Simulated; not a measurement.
Computed results, one entry a study.

```
A hypothetical structure for Sr4Se3O
1.0
     6.10675    0.00000    0.00000
     0.00000    6.10675    0.00000
     0.00000    0.00000    6.10675
Sr Se O
4 3 1
Direct
  0.00000 0.50000 0.00000
  0.50000 0.00000 0.00000
  0.50000 0.50000 0.50000
  0.00000 0.00000 0.50000
  0.00000 0.50000 0.50000
  0.50000 0.00000 0.50000
  0.50000 0.50000 0.00000
  0.00000 0.00000 0.00000
# method: DFT, PBE, plane-wave PAW, files of the set soft_1, scalar-relativistic, no spin, cell and ions relaxed at zero pressure; PAW set soft_1 (and 1 further level or step)
# program: unnamed code
# settings of one run: cutoff 420 eV, 5×5×5 k-mesh, Fermi-Dirac occupations, smearing width 0.05 eV, PAW set soft 1
# cost: 2 runs, 21 s in all on 4 threads of Arm Neoverse V2, shared host (the runs of this entry)
# space group, relaxed: Pm-3m
# conventional cell: a = 6.107, b = 6.107, c = 6.107 Å; α = 90.0°, β = 90.0°, γ = 90.0°
# volume per atom: 28.47 Å³ (guess 27.68)
```

[Logs are printed without paths, hosts, clocks, repeated set-up lines and the standing remarks that a program may print on its own settings, such as how far it seeks lower states.]

[Hosts, paths, dates, database ids (printed as entryN), source tags and the programs' standing remarks are cut or masked in the printed files.]
